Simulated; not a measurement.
# CoSi2/ZnS/CoSi2: the effect of an inserted layer, part 4 of 6

Aim: how does a layer inserted at one face change the conductance of CoSi2/ZnS/CoSi2? Both electrodes are CoSi2 fluorite(111); the barrier is ZnS wurtzite(0001) (whole bilayers). In the first transport cell, after relaxation, the nearest pair of electrode and barrier is Si–S at 2.33 Å, along the normal, at the lower face and Si–Zn at 2.50 Å, along the normal, at the upper one. Added layers are forced onto the same net, whatever their own spacing. All share a net of side 3.79 Å, which strains the lower electrode by +0.0 % and the barrier by -1.6 %, against typed lattice constants near PBE's. The first steps treat the bulk electrodes alone.

PBE DFT, plane waves, PAW files (the session's first sound run).

So far, transmission at the Fermi level (a spin, zone mean): step 4 (T(E) of the junction, inserted clean, atomic planes in the barrier 4) 0.0450; step 5 (conductance, inserted clean, atomic planes in the barrier 4) 0.0335. Also channels of the lower lead: step 4 1.27; step 5 1.31.

**6. Relaxation, 13 atoms, inserted 1 monolayer of Ta at the left face**

This step: PBE DFT, plane waves, PAW files.

System of this step: CoSi2/1 monolayer of Ta/ZnS/CoSi2. The cell holds 13 atoms: 6 Si, 2 Co, 1 Ta, 2 S and 2 Zn. Its edges and angles: a = 3.790 Å, b = 3.790 Å, c = 33.185 Å, α = 90.0°, β = 90.0°, γ = 120.0°. Vacuum lies along c.

The new interface needs a relaxation of its own, since bond lengths at the faces set the dipole and the overlap. A short slab in vacuum serves: only the barrier and the layers next to it are taken over, and later cells can add or drop layers in the barrier's middle. The dipole correction removes the field that unlike faces would set up across the vacuum.

input.yaml

```yaml
crystal:
  lattice:
    - [3.79, 0.0, 0.0]
    - [-1.895, 3.2822362803, 0.0]
    - [0.0, 0.0, 33.1849361649]
  atoms:
    - { symbol: Si, position: [0.33333333, 0.66666667, 0.2410732376] }
    - { symbol: Si, position: [0.0, 0.0, 0.2877005719] }
    - { symbol: Co, position: [0.33333333, 0.66666667, 0.311014239] }
    - { symbol: Si, position: [0.66666667, 0.33333333, 0.3343279061] }
    - { symbol: Ta, position: [0.0, 0.0, 0.3898235881] }
    - { symbol: S, position: [0.0, 0.0, 0.4741992213] }
    - { symbol: Zn, position: [0.33333333, 0.66666667, 0.4978423848] }
    - { symbol: S, position: [0.33333333, 0.66666667, 0.5703096421] }
    - { symbol: Zn, position: [0.0, 0.0, 0.5939528057] }
    - { symbol: Si, position: [0.0, 0.0, 0.6656720939] }
    - { symbol: Co, position: [0.33333333, 0.66666667, 0.688985761] }
    - { symbol: Si, position: [0.66666667, 0.33333333, 0.7122994281] }
    - { symbol: Si, position: [0.33333333, 0.66666667, 0.7589267624] }
kpoints:
  mp_grid: { grid: [8, 8, 1] }
scf:
  occupations: { method: fermi_dirac, width: 0.1 }
  max_iter: 150
hamiltonian:
  xc: pbe
efield:
  axis: 3
  dipole_correction: true
relax:
  f_tol: 0.04
  max_steps: 60
output:
  forces: true
```

Command:

```
> dft run input.yaml --threads 8 --pin off --max-ram 24576MiB --backend cpu --events-out ev --progress --plain --runs-dir out
```

Numbers of over 12 decimals in the logs are rounded to 6 here.

What it wrote:

```text
[...]
Crystal: 13 atoms, lattice volume = 412.810 Å³
Basis set: ecut = 420 eV, 8055 PW (Γ), exchange–correlation on 54×54×450 points (8 copies of the dense FFT grid, shifted against one another)
Bands: 67, of which v1, the nominal top of the filled ones, is band 54 counted from 1 (53 counted from 0)
Symmetry: 6 space group operations
[...]
k-points: 10 of 64 (time reversal used)
[...]
SCF iter   1: F=—  HF=-32441.371792 eV  |F-HF|=—  |Δ(HF+E_count)|=         —  Δρ=8.30e-3  dr2=9.35e-1  ethr=1.77e-3  p=0.005 e·Å  D=2.27e-3 V/Å  ΔV_dip=-0.08 eV  dr2_dipole=2.53e-1  V_vac-E_F(+/−)=4.65/4.72 eV  ⟨swp⟩=9.7  Hψ=3455  notcnv=0
[...]
SCF iter   7: F=-32441.339916 eV  HF=-32441.339917 eV  |F-HF|=1.35e-6  |Δ(HF+E_count)|=   9.65e-6  Δρ=3.60e-5  dr2=7.23e-6  ethr=3.74e-8  p=0.009 e·Å  D=3.78e-3 V/Å  ΔV_dip=-0.13 eV  dr2_dipole=2.70e-8  V_vac-E_F(+/−)=4.95/5.07 eV  ⟨swp⟩=5.0  Hψ=2291  notcnv=0
SCF 1 converged in 7 iterations: F = -32441.339916 eV  dr2 = 7.23e-6
[...]
relax step   1: F+E_penalty+E_count = -32441.33991588 eV  Δ(F+E_penalty+E_count) = +0.000e0 eV  max|allowed force component| = 1.721e0 eV/Å  Δτ_max = 0.0000 Å  (7 SCF iters, dr2 threshold 4.00e-5 eV, accepted)
[...]
SCF iter   1: F=—  HF=-32442.572976 eV  |F-HF|=—  |Δ(HF+E_count)|=         —  Δρ=1.10e-2  dr2=7.81e0  ethr=3.10e-3  p=0.009 e·Å  D=3.78e-3 V/Å  ΔV_dip=-0.13 eV  dr2_dipole=2.32e0  V_vac-E_F(+/−)=5.10/5.22 eV  ⟨swp⟩=5.8  Hψ=2329  notcnv=0  defer=4
[...]
SCF iter   7: F=-32442.361395 eV  HF=-32442.361417 eV  |F-HF|=2.14e-5  |Δ(HF+E_count)|=   1.38e-5  Δρ=8.31e-5  dr2=2.21e-5  ethr=5.56e-8  p=0.018 e·Å  D=8.09e-3 V/Å  ΔV_dip=-0.27 eV  dr2_dipole=4.62e-9  V_vac-E_F(+/−)=4.93/5.19 eV  ⟨swp⟩=5.0  Hψ=2286  notcnv=0
SCF 2 converged in 7 iterations: F = -32442.361395 eV  dr2 = 2.21e-5
relax step   2: F+E_penalty+E_count = -32442.36139519 eV  Δ(F+E_penalty+E_count) = -1.021e0 eV  max|allowed force component| = 1.254e0 eV/Å  Δτ_max = 0.1948 Å  (7 SCF iters, dr2 threshold 1.00e-4 eV, accepted)
SCF iter   1: F=—  HF=-32443.051204 eV  |F-HF|=—  |Δ(HF+E_count)|=         —  Δρ=1.03e-2  dr2=6.15e0  ethr=3.10e-3  p=0.018 e·Å  D=8.09e-3 V/Å  ΔV_dip=-0.27 eV  dr2_dipole=1.64e0  V_vac-E_F(+/−)=5.07/5.34 eV  ⟨swp⟩=4.9  Hψ=2316  notcnv=0  defer=7
[...]
SCF iter   7: F=-32442.847192 eV  HF=-32442.847209 eV  |F-HF|=1.69e-5  |Δ(HF+E_count)|=   1.71e-5  Δρ=7.75e-5  dr2=2.09e-5  ethr=9.19e-8  p=0.025 e·Å  D=1.11e-2 V/Å  ΔV_dip=-0.37 eV  dr2_dipole=2.24e-6  V_vac-E_F(+/−)=4.90/5.27 eV  ⟨swp⟩=5.0  Hψ=2566  notcnv=0
SCF 3 converged in 7 iterations: F = -32442.847192 eV  dr2 = 2.09e-5
relax step   3: F+E_penalty+E_count = -32442.84719187 eV  Δ(F+E_penalty+E_count) = -4.858e-1 eV  max|allowed force component| = 6.025e-1 eV/Å  Δτ_max = 0.1963 Å  (7 SCF iters, dr2 threshold 9.84e-5 eV, accepted)
[...]
relax step   4: F+E_penalty+E_count = -32443.00106996 eV  Δ(F+E_penalty+E_count) = -1.539e-1 eV  max|allowed force component| = 5.443e-1 eV/Å  Δτ_max = 0.1948 Å  (8 SCF iters, dr2 threshold 8.38e-5 eV, accepted)
[...]
relax step   5: F+E_penalty+E_count = -32443.02022274 eV  Δ(F+E_penalty+E_count) = -1.915e-2 eV  max|allowed force component| = 3.697e-1 eV/Å  Δτ_max = 0.1616 Å  (7 SCF iters, dr2 threshold 6.84e-5 eV, accepted)
[...]
relax step   6: F+E_penalty+E_count = -32443.05082384 eV  Δ(F+E_penalty+E_count) = -3.060e-2 eV  max|allowed force component| = 8.787e-2 eV/Å  Δτ_max = 0.0499 Å  (7 SCF iters, dr2 threshold 6.31e-5 eV, accepted)
SCF iter   1: F=—  HF=-32443.052970 eV  |F-HF|=—  |Δ(HF+E_count)|=         —  Δρ=9.59e-4  dr2=7.79e-3  ethr=4.82e-5  p=0.030 e·Å  D=1.31e-2 V/Å  ΔV_dip=-0.43 eV  dr2_dipole=2.30e-4  V_vac-E_F(+/−)=4.89/5.32 eV  ⟨swp⟩=2.9  Hψ=1447  notcnv=0  defer=13
[...]
SCF iter   8: F=-32443.052042 eV  HF=-32443.052042 eV  |F-HF|=3.05e-8  |Δ(HF+E_count)|=   7.41e-7  Δρ=3.40e-6  dr2=5.23e-8  ethr=9.35e-11  p=0.031 e·Å  D=1.34e-2 V/Å  ΔV_dip=-0.44 eV  dr2_dipole=5.83e-9  V_vac-E_F(+/−)=4.88/5.32 eV  ⟨swp⟩=5.0  Hψ=2594  notcnv=0
SCF 7 converged in 8 iterations: F = -32443.052042 eV  dr2 = 5.23e-8
relax step   7: F+E_penalty+E_count = -32443.05204160 eV  Δ(F+E_penalty+E_count) = -1.218e-3 eV  max|allowed force component| = 1.943e-2 eV/Å  Δτ_max = 0.0140 Å  (8 SCF iters, accepted)
SCF converged after 8 iterations
Free energy (F): -32443.052042 eV
[...]
Internal energy: -32442.826508 eV  (E = F + TS)
E sigma→0 (E₀):  -32442.939275 eV
Entropy (-TS):   -0.225534 eV (-17.349 meV/atom)
Fermi energy:    2.881265 eV
Dipole field:    D = 0.013337 V/Å  (p = 0.030427 e·Å, saw-weighted, corrected)
Work function:   Φ+ = 4.8782 eV   Φ− = 5.3208 eV
[...]
--- Forces (eV/Å), atoms counted from 1 ---
  atom   1  Si     0.00000000     0.00000000    -0.00298326
  atom   2  Si     0.00000000     0.00000000    -0.00560519
  atom   3  Co     0.00000000    -0.00000000     0.01240204
  atom   4  Si    -0.00000000    -0.00000000    -0.00138754
  atom   5  Ta     0.00000000     0.00000000    -0.00090338
  atom   6  S      0.00000000    -0.00000000    -0.00410520
  atom   7  Zn    -0.00000000     0.00000000     0.00343068
  atom   8  S      0.00000000     0.00000000     0.01427319
  atom   9  Zn     0.00000000    -0.00000000    -0.01613989
  atom  10  Si     0.00000000     0.00000000    -0.01767231
  atom  11  Co     0.00000000     0.00000000     0.01942878
  atom  12  Si     0.00000000     0.00000000     0.00782077
  atom  13  Si     0.00000000    -0.00000000    -0.00862887
  max |Σ_I F_I| component: 7.02e-5 eV/Å
--- Relaxed structure (7 steps of the walk, 7 accepted, 0 SCFs on fresh bases) ---
  F+E_penalty+E_count = -32443.05204160 eV   max|allowed force component| = 1.943e-2 eV/Å
  atoms:
    - { symbol: Si, position: [0.333333, 0.666667, 0.258678] }
    - { symbol: Si, position: [5.693451482568306e-18, 3.0657046444598766e-18, 0.299564] }
    - { symbol: Co, position: [0.333333, 0.666667, 0.330230] }
    - { symbol: Si, position: [0.666667, 0.333333, 0.349835] }
    - { symbol: Ta, position: [5.693451482568303e-18, 3.0657046444598705e-18, 0.389375] }
    - { symbol: S, position: [5.693451482568292e-18, 3.0657046444598497e-18, 0.463413] }
    - { symbol: Zn, position: [0.333333, 0.666667, 0.490118] }
    - { symbol: S, position: [0.333333, 0.666667, 0.560549] }
    - { symbol: Zn, position: [5.693451482568286e-18, 3.0657046444598373e-18, 0.587214] }
    - { symbol: Si, position: [5.693451482568284e-18, 3.0657046444598323e-18, 0.662246] }
    - { symbol: Co, position: [0.333333, 0.666667, 0.680475] }
    - { symbol: Si, position: [0.666667, 0.333333, 0.706166] }
    - { symbol: Si, position: [0.333333, 0.666667, 0.748264] }
```

Elapsed: 35 s, on 8 threads of Intel Xeon Platinum 8259CL at 2.50GHz (Skylake/Cascade Lake), shared host; peak memory 1.5 GiB.

This run has no spin polarisation although its electron count is odd.

Step by step:

```csv
step,energy less that of the first step (eV),largest force component (eV/Å)
1,0.0000,1.7212
2,-1.0215,1.2544
3,-1.5073,0.6025
4,-1.6612,0.5443
5,-1.6803,0.3697
6,-1.7109,0.0879
7,-1.7121,0.0194
```

The run keeps the 6 symmetry operations that it works with, so distortions that break them were not tested.

The atoms that moved most (Å):

```csv
atom,dx,dy,dz,length
Co3,0.000,0.000,0.638,0.638
Si1,0.000,0.000,0.584,0.584
Si4,0.000,0.000,0.515,0.515
Si2,0.000,0.000,0.394,0.394
S6,0.000,0.000,-0.358,0.358
Si13,0.000,0.000,-0.354,0.354
S8,0.000,0.000,-0.324,0.324
Co11,0.000,0.000,-0.282,0.282
```

Final coordinates:

```cif
data_structure
_symmetry_space_group_name_H-M 'P 1'
_symmetry_Int_Tables_number 1
_cell_length_a 3.7900
_cell_length_b 3.7900
_cell_length_c 33.1849
_cell_angle_alpha 90.000
_cell_angle_beta 90.000
_cell_angle_gamma 120.000
_cell_volume 412.81
loop_
_atom_site_label
_atom_site_type_symbol
_atom_site_fract_x
_atom_site_fract_y
_atom_site_fract_z
_atom_site_occupancy
Si1 Si 0.33333 0.66667 0.25868 1
Si2 Si 0.00000 0.00000 0.29956 1
Co3 Co 0.33333 0.66667 0.33023 1
Si4 Si 0.66667 0.33333 0.34983 1
Ta5 Ta 0.00000 0.00000 0.38938 1
S6 S 0.00000 0.00000 0.46341 1
Zn7 Zn 0.33333 0.66667 0.49012 1
S8 S 0.33333 0.66667 0.56055 1
Zn9 Zn 0.00000 0.00000 0.58721 1
Si10 Si 0.00000 0.00000 0.66225 1
Co11 Co 0.33333 0.66667 0.68047 1
Si12 Si 0.66667 0.33333 0.70617 1
Si13 Si 0.33333 0.66667 0.74826 1
```

This step gave:

```yaml
free_energy: -32443.0520 eV
fermi_energy: 2.881 eV
work_function_lower_face: 5.321 eV
dipole_moment: 0.03043 e·Å
dipole_field: 0.01334 V/Å
```

The largest force component on a free atom ends at 0.019 eV/Å. The work functions of the outer faces are 5.32 and 4.88 eV.

(Continued in part 5 of 6.)

[Logs are printed without paths, hosts, clocks, repeated set-up lines and the standing remarks that a program may print on its own settings, such as how far it seeks lower states.]

[Hosts, paths, dates, database ids (printed as entryN), source tags and the programs' standing remarks are cut or masked in the printed files.]
